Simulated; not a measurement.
**Electron–phonon scattering in VMo2 in the C11b ordering**

How good a conductor is VMo2 in the C11b ordering when only phonons scatter, and how much computing does the answer need?

Program: an electronic-structure code. Level of theory: DFT PBE, scalar-relativistic, plane waves, PAW, in the first sound run; inputs show where later runs differ. Results are calculated unless marked as measured.

The structure was built from a prototype and need not be the compound's stable phase.

## Step 1: The starting structure

It takes space group I4/mmm (No. 139, tetragonal). Conventional cell: a = 3.108 Å, b = 3.108 Å, c = 9.324 Å, α = 90.00°, β = 90.00°, γ = 90.00°. V has 8 Mo at 2.69 Å nearest. Nearest to Mo lie 4 V at 2.69 Å and 4 Mo at 2.69 Å. Farther neighbours are not listed.

## Step 2: Relaxing cell and atoms

The structure is brought to rest under this functional.

Contents of input.yaml:

```yaml
crystal:
  lattice:
    - [3.10787, 0.0, 0.0]
    - [0.0, 3.10787, 0.0]
    - [1.55393, 1.55393, 4.6618]
  atoms:
    - { symbol: V, position: [0.0, 0.0, 0.0] }
    - { symbol: Mo, position: [0.66666667, 0.66666667, 0.66666667] }
    - { symbol: Mo, position: [0.33333333, 0.33333333, 0.33333333] }
kpoints:
  mp_grid: { grid: [10, 10, 10] }
hamiltonian:
  xc: pbe
scf:
  occupations: { method: gaussian, width: 0.1 }
output:
  forces: true
  stress: true
  eigenvalues: true
relax:
  adjacent_minimum: "off"
  f_tol: 0.005
  max_steps: 80
  cell: { stress_tol: 0.05 }
```

Run with:

```bash
$ dft run input.yaml --threads 4 --pin off --max-ram 8192MiB --backend cpu --events-out ev --progress --plain --runs-dir out
```

Numbers of over 12 decimals in the logs are rounded to 6 here.

Output:

```text
Engine: dft, x86_64-unknown-linux-gnu
Pseudopotentials: kind: paw
Pseudopotential: V, paw, valence charge 13, recommended cutoff 420 eV (normal), V.paw
Pseudopotential: Mo, paw, valence charge 14, recommended cutoff 420 eV (normal), Mo.paw
Functional definition: PBE
  parameter kappa = 0.804
  parameter beta = 0.066725
  exchange = pbe_x(kappa = kappa, mu = beta*pi^2/3)
  correlation = pbe_c(beta = beta)
Crystal: 3 atoms, lattice volume = 45.028 Å³
Basis set: ecut = 420 eV, 891 PW (Γ), exchange–correlation on 48×48×72 points (8 copies of the dense FFT grid, shifted against one another)
Bands: 25, of which v1, the nominal top of the filled ones, is band 21 counted from 1 (20 counted from 0)
Symmetry: 16 space group operations
Space group: I4/mmm (ITA 139), of the structure as read, at distance tolerance 3.6e-5 Å
k-points: 102 of 1000
Non-local potential: V, projectors of the file, l = 0: 3, l = 1: 2, l = 2: 3, l = 3: 1
Non-local potential: Mo, projectors of the file, l = 0: 3, l = 1: 2, l = 2: 2, l = 3: 1
PAW form: soft (Blöchl's): semilocal exchange-correlation on the pseudo side does not see the compensation charge
PAW one-centre angular grid: V, 590 points (default); XC on 64 Gauss nodes
PAW one-centre angular grid: Mo, 590 points (default); XC on 64 Gauss nodes
Initial density: superposition of atomic densities (neutral atoms: chi_scale 0, normalization atom), corrected by the library's trained network
Initial wavefunctions: pseudopotential atomic-orbital guess
Functional: x = pbe(κ = 0.804, μ = 0.219515), c = pbe(β = 0.066725)
SCF iter   1: F=—  HF=-12824.821286 eV  |F-HF|=—  |Δ(HF+E_count)|=         —  Δρ=3.90e-3  dr2=6.73e-3  ethr=1.77e-3  ⟨swp⟩=4.6  Hψ=8899  notcnv=0
preconditioner: auto → Kerker (q_TF=auto, 2.686 Å⁻¹)  [metal: Δε(μ)=0.014 eV  Ē_g=3.877 eV  σ=0.100 eV  W_gap=0.08  n_scr=10 (ndim 8)  ℏωp=22.8 eV  f_vac=0.000  D(μ)=1.40/eV (n_scr^D=10)]
SCF iter   2: F=—  HF=-12824.823397 eV  |F-HF|=—  |Δ(HF+E_count)|=   2.11e-3  Δρ=2.16e-3  dr2=2.12e-3  ethr=1.64e-5  ⟨swp⟩=2.0  Hψ=4115  notcnv=0
SCF iter   3: F=—  HF=-12824.823386 eV  |F-HF|=—  |Δ(HF+E_count)|=   1.07e-5  Δρ=2.61e-4  dr2=2.09e-5  ethr=5.16e-6  ⟨swp⟩=1.5  Hψ=2640  notcnv=0
SCF iter   4: F=—  HF=-12824.823382 eV  |F-HF|=—  |Δ(HF+E_count)|=   4.82e-6  Δρ=7.25e-5  dr2=2.14e-6  ethr=5.09e-8  ⟨swp⟩=2.7  Hψ=3814  notcnv=0
iter 5 did not close the SCF: its close was put off for the readings that it lacked (scf_convergence_deferred on its scf_iter line)
SCF iter   5: F=-12824.823382 eV  HF=-12824.823382 eV  |F-HF|=2.26e-8  |Δ(HF+E_count)|=   1.97e-8  Δρ=1.42e-5  dr2=7.14e-8  ethr=5.22e-9  ⟨swp⟩=1.1  Hψ=2535  notcnv=0
SCF iter   6: F=-12824.823382 eV  HF=-12824.823382 eV  |F-HF|=4.92e-9  |Δ(HF+E_count)|=   8.12e-9  Δρ=3.61e-6  dr2=7.16e-9  ethr=1.74e-10  ⟨swp⟩=2.6  Hψ=8000  notcnv=0
SCF 1 converged in 6 iterations: F = -12824.823382 eV  dr2 = 7.16e-9
  greatest PAW one-centre occupation: 1.000 electrons in one spin orbital (limit 2), on the V atom at site 0 (counted from 0), in its partial waves of l = 0
relax step   1: F+E_penalty+E_count = -12824.82338168 eV  Δ(F+E_penalty+E_count) = +0.000e0 eV  max|allowed force component| = 2.593e-1 eV/Å  Δτ_max = 0.0000 Å  P = -1.002 GPa  Ω = 45.028 Å³  (6 SCF iters, dr2 threshold 1.00e-7 eV, accepted)
Crystal: 3 atoms, lattice volume = 44.578 Å³
Initial density: handed on by an earlier stage of this run
Initial wavefunctions: those handed on with the density
iter 1 solved again at ethr=2.30e-4 eV; its pass at ethr=3.10e-3 eV (dr2=9.43e-2 eV) is discarded
SCF iter   1: F=—  HF=-12824.829892 eV  |F-HF|=—  |Δ(HF+E_count)|=         —  Δρ=1.05e-2  dr2=9.35e-2  ethr=2.30e-4  ⟨swp⟩=1.0  Hψ=12811  notcnv=0
preconditioner: auto → Kerker (q_TF=auto, 2.691 Å⁻¹)  [metal: Δε(μ)=0.009 eV  Ē_g=3.889 eV  σ=0.100 eV  W_gap=0.05  n_scr=10 (ndim 8)  ℏωp=22.9 eV  f_vac=0.000  D(μ)=1.37/eV (n_scr^D=10)]
SCF iter   2: F=—  HF=-12824.825506 eV  |F-HF|=—  |Δ(HF+E_count)|=   4.39e-3  Δρ=4.93e-3  dr2=2.25e-2  ethr=2.28e-4  ⟨swp⟩=1.0  Hψ=2550  notcnv=0
SCF iter   3: F=—  HF=-12824.823953 eV  |F-HF|=—  |Δ(HF+E_count)|=   1.55e-3  Δρ=5.04e-4  dr2=2.12e-4  ethr=5.50e-5  ⟨swp⟩=1.5  Hψ=2658  notcnv=0
SCF iter   4: F=—  HF=-12824.823922 eV  |F-HF|=—  |Δ(HF+E_count)|=   3.04e-5  Δρ=1.51e-4  dr2=1.02e-5  ethr=5.18e-7  ⟨swp⟩=2.4  Hψ=3230  notcnv=0
SCF iter   5: F=—  HF=-12824.823920 eV  |F-HF|=—  |Δ(HF+E_count)|=   2.12e-6  Δρ=3.04e-5  dr2=6.19e-7  ethr=2.49e-8  ⟨swp⟩=2.0  Hψ=3393  notcnv=0
SCF iter   6: F=-12824.823920 eV  HF=-12824.823920 eV  |F-HF|=2.49e-8  |Δ(HF+E_count)|=   4.02e-8  Δρ=7.91e-6  dr2=3.56e-8  ethr=7.32e-10  ⟨swp⟩=5.3  Hψ=10016  notcnv=0
SCF 2 converged in 6 iterations: F = -12824.823920 eV  dr2 = 3.56e-8
relax step   2: F+E_penalty+E_count = -12824.82392027 eV  Δ(F+E_penalty+E_count) = -5.386e-4 eV  max|allowed force component| = 2.451e-1 eV/Å  Δτ_max = 0.0223 Å  P = +0.915 GPa  Ω = 44.578 Å³  energy of the carried Pulay correction = +1.709e-4 eV  (6 SCF iters, dr2 threshold 3.00e-7 eV, accepted)
Crystal: 3 atoms, lattice volume = 44.787 Å³
iter 1 solved again at ethr=5.31e-5 eV; its pass at ethr=3.10e-3 eV (dr2=2.18e-2 eV) is discarded
SCF iter   1: F=—  HF=-12824.828535 eV  |F-HF|=—  |Δ(HF+E_count)|=         —  Δρ=5.01e-3  dr2=2.17e-2  ethr=5.31e-5  ⟨swp⟩=1.0  Hψ=11519  notcnv=0
preconditioner: auto → Kerker (q_TF=auto, 2.688 Å⁻¹)  [metal: Δε(μ)=0.017 eV  Ē_g=3.901 eV  σ=0.100 eV  W_gap=0.10  n_scr=10 (ndim 8)  ℏωp=22.9 eV  f_vac=0.000  D(μ)=1.42/eV (n_scr^D=10)]
SCF iter   2: F=—  HF=-12824.827570 eV  |F-HF|=—  |Δ(HF+E_count)|=   9.65e-4  Δρ=2.36e-3  dr2=5.22e-3  ethr=5.29e-5  ⟨swp⟩=1.0  Hψ=2550  notcnv=0
SCF iter   3: F=—  HF=-12824.827228 eV  |F-HF|=—  |Δ(HF+E_count)|=   3.43e-4  Δρ=2.37e-4  dr2=3.41e-5  ethr=1.27e-5  ⟨swp⟩=1.6  Hψ=2664  notcnv=0
SCF iter   4: F=—  HF=-12824.827216 eV  |F-HF|=—  |Δ(HF+E_count)|=   1.13e-5  Δρ=5.97e-5  dr2=1.75e-6  ethr=8.30e-8  ⟨swp⟩=2.3  Hψ=3593  notcnv=0
iter 5 did not close the SCF: its close was put off for the readings that it lacked (scf_convergence_deferred on its scf_iter line)
SCF iter   5: F=-12824.827216 eV  HF=-12824.827216 eV  |F-HF|=1.44e-7  |Δ(HF+E_count)|=   4.00e-7  Δρ=1.65e-5  dr2=1.99e-7  ethr=4.26e-9  ⟨swp⟩=2.1  Hψ=3583  notcnv=0
SCF iter   6: F=-12824.827216 eV  HF=-12824.827216 eV  |F-HF|=2.19e-9  |Δ(HF+E_count)|=   1.27e-8  Δρ=3.06e-6  dr2=4.23e-9  ethr=4.87e-10  ⟨swp⟩=2.3  Hψ=8370  notcnv=0
SCF 3 converged in 6 iterations: F = -12824.827216 eV  dr2 = 4.23e-9
relax step   3: F+E_penalty+E_count = -12824.82721577 eV  Δ(F+E_penalty+E_count) = -3.295e-3 eV  max|allowed force component| = 4.069e-3 eV/Å  Δτ_max = 0.0105 Å  P = -0.016 GPa  Ω = 44.787 Å³  energy of the carried Pulay correction = +9.125e-5 eV  (6 SCF iters, dr2 threshold 3.00e-7 eV, accepted)
[...]
relax step   4: F+E_penalty+E_count = -12824.82722485 eV  Δ(F+E_penalty+E_count) = -9.083e-6 eV  max|allowed force component| = 1.412e-2 eV/Å  Δτ_max = 0.0009 Å  P = -0.027 GPa  Ω = 44.793 Å³  energy of the carried Pulay correction = +8.911e-5 eV  (6 SCF iters, dr2 threshold 2.31e-7 eV, accepted)
[...]
relax step   5: F+E_penalty+E_count = -12824.82728083 eV  Δ(F+E_penalty+E_count) = -5.598e-5 eV  max|allowed force component| = 4.288e-5 eV/Å  Δτ_max = 0.0007 Å  P = -0.004 GPa  Ω = 44.786 Å³  energy of the carried Pulay correction = +9.181e-5 eV  (6 SCF iters, dr2 threshold 1.10e-7 eV, accepted)
Initial wavefunctions: pseudopotential atomic-orbital guess (no wavefunctions were taken with the density)
iter 1 solved again at ethr=2.92e-8 eV; its pass at ethr=3.10e-3 eV (dr2=1.20e-5 eV) is discarded
SCF iter   1: F=—  HF=-12824.827183 eV  |F-HF|=—  |Δ(HF+E_count)|=         —  Δρ=1.28e-5  dr2=9.58e-9  ethr=2.92e-8  ⟨swp⟩=3.1  Hψ=15947  notcnv=0
preconditioner: auto → Kerker (q_TF=auto, 2.688 Å⁻¹)  [metal: Δε(μ)=0.007 eV  Ē_g=3.891 eV  σ=0.100 eV  W_gap=0.04  n_scr=10 (ndim 8)  ℏωp=22.9 eV  f_vac=0.000  D(μ)=1.42/eV (n_scr^D=10)]
SCF iter   2: F=—  HF=-12824.827184 eV  |F-HF|=—  |Δ(HF+E_count)|=   7.38e-7  Δρ=6.97e-6  dr2=3.43e-9  ethr=2.34e-11  ⟨swp⟩=2.0  Hψ=4657  notcnv=0
SCF iter   3: F=—  HF=-12824.827184 eV  |F-HF|=—  |Δ(HF+E_count)|=   2.25e-9  Δρ=7.48e-7  dr2=2.01e-10  ethr=8.36e-12  ⟨swp⟩=2.2  Hψ=4687  notcnv=0
SCF iter   4: F=—  HF=-12824.827184 eV  |F-HF|=—  |Δ(HF+E_count)|=  9.09e-12  Δρ=3.00e-7  dr2=3.57e-11  ethr=1.00e-12  ⟨swp⟩=1.0  Hψ=2550  notcnv=0
iter 5 did not close the SCF: its close was put off for the readings that it lacked (scf_convergence_deferred on its scf_iter line)
SCF iter   5: F=-12824.827184 eV  HF=-12824.827184 eV  |F-HF|=0.00e0  |Δ(HF+E_count)|=  1.82e-12  Δρ=5.33e-8  dr2=1.25e-12  ethr=1.00e-12  ⟨swp⟩=1.0  Hψ=2550  notcnv=0
iter 6 did not close the SCF: its close was put off for the readings that it lacked (scf_convergence_deferred on its scf_iter line)
SCF iter   6: F=-12824.827184 eV  HF=-12824.827184 eV  |F-HF|=1.82e-12  |Δ(HF+E_count)|=    0.00e0  Δρ=7.07e-9  dr2=2.55e-14  ethr=1.00e-12  ⟨swp⟩=1.0  Hψ=2550  notcnv=0
iter 7 did not close the SCF: its close was put off for the readings that it lacked (scf_convergence_deferred on its scf_iter line)
SCF iter   7: F=-12824.827184 eV  HF=-12824.827184 eV  |F-HF|=0.00e0  |Δ(HF+E_count)|=    0.00e0  Δρ=1.98e-9  dr2=1.61e-15  ethr=1.00e-12  ⟨swp⟩=1.0  Hψ=2550  notcnv=0
iter 8 did not close the SCF: its close was put off for the readings that it lacked (scf_convergence_deferred on its scf_iter line)
SCF iter   8: F=-12824.827184 eV  HF=-12824.827184 eV  |F-HF|=1.82e-12  |Δ(HF+E_count)|=  1.82e-12  Δρ=5.44e-10  dr2=7.66e-17  ethr=1.00e-12  ⟨swp⟩=1.0  Hψ=2550  notcnv=0
SCF iter   9: F=-12824.827184 eV  HF=-12824.827184 eV  |F-HF|=3.64e-12  |Δ(HF+E_count)|=  1.82e-12  Δρ=1.24e-10  dr2=1.17e-17  ethr=1.00e-12  ⟨swp⟩=1.0  Hψ=5508  notcnv=0
SCF 6 converged in 9 iterations: F = -12824.827184 eV  dr2 = 1.17e-17
relax step   6: F+E_penalty+E_count = -12824.82718361 eV  Δ(F+E_penalty+E_count) = +9.722e-5 eV  max|allowed force component| = 4.409e-5 eV/Å  Δτ_max = 0.0000 Å  P = -0.003 GPa  Ω = 44.786 Å³  stress off target by 6.26e-3 GPa  SCF on the basis re-selected at this cell (its energy is not comparable with the rows above)  (9 SCF iters)
basis re-selected at this cell: Δ(F+E_penalty+E_count) = +9.722e-5 eV, ΔP = +0.001 GPa vs the last step (what re-selecting the basis moved, of the pressure what is left beyond the Pulay correction that the steps carried, after the strain that the cell walked since its last selection, with what the two solves' SCF thresholds leave and, on support functions, any second-order correction that the steps lacked; it is no m [...]
SCF converged after 9 iterations
Free energy (F): -12824.827184 eV
Harris-Foulkes:  -12824.827184 eV  (|F-HF|=3.64e-12)
Internal energy: -12824.820062 eV  (E = F + TS)
E sigma→0 (E₀):  -12824.823623 eV
Entropy (-TS):   -0.007122 eV (-2.374 meV/atom)
Fermi energy:    19.510641 eV
--- Per-component energies (eV) ---
  E_band       = -253.506378
  E_kinetic    = 1218.562234
  E_local      = -2466.375268  (includes V_loc(G=0)·N_el)
  E_nonlocal   = 239.329225
  E_hartree    = 931.965666
  E_xc         = -497.911214
  E_vxc        = -624.049927  (∫ρ·V_xc dr)
  E_paw        = -7514.800534  (= ΣΔE_a)
  E_vpaw       = -484.904302  (= ΣTr[D̂ρ^β])
  E_aug_tail   = 0.000328  (compensation charges beyond the density's cutoff)
  E_ewald      = -4735.590499
  E_smearing   = -0.007122  (= −TS)
  E_closure    = -0.000000  (closes the sum)
  Σ components = -12824.827184   (vs F -12824.827184, Δ=0.00e0)
--- Forces (eV/Å), atoms counted from 1 ---
  atom   1  V      0.00000000     0.00000000     0.00000000
  atom   2  Mo     0.00000000     0.00000000    -0.00004409
  atom   3  Mo    -0.00000000    -0.00000000     0.00004409
  max |Σ_I F_I| component: 2.17e-19 eV/Å
--- Stress (GPa, compression-positive) ---
       -0.006258       0.000000      -0.000000
        0.000000      -0.006258      -0.000000
       -0.000000      -0.000000       0.004678
  P = ⅓ Tr σ = -0.0026 GPa (-0.026 kbar)
--- Band table (eV; the first three rows and the last of 102) ---
  k-point 0: bands = [... 17 lower, 18.9087, 18.9087, 18.9354, 20.7081, 20.7081, 20.7164, 20.7164, 21.5356]
  k-point 1: bands = [... 17 lower, 18.8903, 18.8903, 18.9749, 20.1887, 20.1887, 21.3347, 21.3347, 21.4448]
  k-point 2: bands = [... 17 lower, 18.8395, 18.8395, 19.0921, 19.7840, 19.7840, 21.1307, 21.1471, 21.6671]
  k-point 101: bands = [... 17 lower, 17.7787, 17.8894, 19.8527, 20.4698, 21.4947, 21.6235, 21.7894, 22.4375]
--- Relaxed structure (5 steps of the walk, 5 accepted, 1 SCFs on fresh bases) ---
  F+E_penalty+E_count = -12824.82718361 eV   max|allowed force component| = 4.409e-5 eV/Å   (the final SCF, on the basis selected at the relaxed cell)
  cell:  # Å, volume = 44.7856 Å³
    - [3.103401, -4.462529537063704e-13, 1.6642721103376036e-6]
    - [-4.4625295362333914e-13, 3.103401, 1.6642721103359542e-6]
    - [1.551698, 1.551698, 4.650104]
  atoms:
    - { symbol: V, position: [0, 0, 1.240381738079261e-19] }
    - { symbol: Mo, position: [0.665422, 0.665422, 0.669156] }
    - { symbol: Mo, position: [0.334578, 0.334578, 0.330844] }
```

Wall time 6.5 s (4 threads of Intel Xeon 6975P-C (Granite Rapids), shared host); peak memory 0.55 GiB.

This run has no spin polarisation, although V can carry a moment.

Step by step:

```
step  energy less that of the first step (eV)  largest force component (eV/Å)  pressure (GPa)  volume (Å³)
   1                                   0.0000                          0.2593           -1.00        45.03
   2                                  -0.0005                          0.2451            0.92        44.58
   3                                  -0.0038                          0.0041           -0.02        44.79
   4                                  -0.0038                          0.0141           -0.03        44.79
   5                                  -0.0039                          0.0000            0.00        44.79
  6*                                  -0.0038                          0.0000            0.00        44.79
```

Relaxation steps marked * repeat the geometry before them on a plane-wave basis chosen anew for their cell, so energy and pressure can jump there.

The run keeps the 16 symmetry operations that it works with, so distortions that break them were not tested.

```
conventional cell, symmetrised  before  after  change
                         a (Å)   3.108  3.103  -0.1 %
                         b (Å)   3.108  3.103  -0.1 %
                         c (Å)   9.324  9.300  -0.3 %
              volume (Å³/atom)   15.01  14.93  -0.5 %
```

The atoms that moved most (Å, as changes of fractional coordinates times the final cell):

```
atom     dx     dy      dz  length
 Mo2  0.000  0.000   0.012   0.012
 Mo3  0.000  0.000  -0.012   0.012
```

The relaxed structure:

```xyz
3
Lattice="3.1034 0.0000 0.0000 0.0000 3.1034 0.0000 1.5517 1.5517 4.6501" Properties=species:S:1:pos:R:3 pbc="T T T"
V     0.0000    0.0000    0.0000
Mo    3.1034    3.1034    3.1116
Mo    1.5517    1.5517    1.5385
```

Numbers from this step:

```
pressure          : -0.002613 GPa
volume per atom   : 14.93 Å³
metallic on mesh  : yes
gap on the k-mesh : 0 eV
```

The largest force is now 4.4e-5 eV/Å and the largest stress component 0.0063 GPa.

## Step 3: Relaxing tightly for phonons

No force is left; the cell is relaxed once more with another smearing and tight thresholds.

Contents of input.yaml:

```yaml
crystal:
  lattice:
    - [3.1034014897, 0.0, 1.6643e-06]
    - [0.0, 3.1034014897, 1.6643e-06]
    - [1.5516982511, 1.5516982511, 4.6501040346]
  atoms:
    - { symbol: V, position: [0.0, 0.0, 0.0] }
    - { symbol: Mo, position: [0.6654219511, 0.6654219511, 0.6691560977] }
    - { symbol: Mo, position: [0.3345780489, 0.3345780489, 0.3308439023] }
kpoints:
  mp_grid: { grid: [10, 10, 10] }
hamiltonian:
  xc: pbe
scf:
  occupations: { method: methfessel_paxton, width: 0.2 }
output:
  forces: true
  stress: true
  eigenvalues: true
relax:
  adjacent_minimum: "off"
  f_tol: 0.001
  max_steps: 60
  cell: { stress_tol: 0.01 }
```

Output:

```text
[the first part of the log is left out]
  E_vxc        = -624.050391  (∫ρ·V_xc dr)
  E_paw        = -7514.793661  (= ΣΔE_a)
  E_vpaw       = -484.893853  (= ΣTr[D̂ρ^β])
  E_aug_tail   = 0.000328  (compensation charges beyond the density's cutoff)
  E_ewald      = -4735.593397
  E_smearing   = 0.001580  (= −TS)
  E_closure    = 0.000000  (closes the sum)
  Σ components = -12824.823400   (vs F -12824.823400, Δ=0.00e0)
--- Forces (eV/Å), atoms counted from 1 ---
  atom   1  V     -0.00000000    -0.00000000     0.00000000
[...]
0.000000       0.000000       0.000106
  P = ⅓ Tr σ = 0.0001 GPa (0.001 kbar)
--- Band table (eV; the first three rows and the last of 102) ---
[...]
--- Relaxed structure (3 steps of the walk, 2 accepted, 1 SCFs on fresh bases) ---
[...]
cell:  # Å, volume = 44.7855 Å³
    - [3.103503, -4.462788387385499e-13, 1.664348471960009e-6]
    - [-4.462788387385435e-13, 3.103503, 1.6643484719599978e-6]
    - [1.551749, 1.551749, 4.649790]
  atoms:
    - { symbol: V, position: [0, 0, 0] }
    - { symbol: Mo, position: [0.665421, 0.665421, 0.669157] }
    - { symbol: Mo, position: [0.334579, 0.334579, 0.330843] }
```

Wall time 4 s (4 threads); peak memory 0.54 GiB; 14 s of CPU time.

Little changed from the start: no atom moved by 0.005 Å and no cell edge by 0.1 %.

This step gave:

| Property | Result |
| --- | --- |
| pressure | 1.48e-4 GPa |

The largest force is now 6.0e-5 eV/Å and the largest stress component 1.7e-4 GPa, small enough for phonons.

(Part 1 of 5 ends here.)

[Logs are printed without paths, hosts, clocks, repeated set-up lines and the standing remarks that a program may print on its own settings, such as how far it seeks lower states.]

[Hosts, paths, dates, database ids (printed as entryN), source tags and the programs' standing remarks are cut or masked in the printed files.]
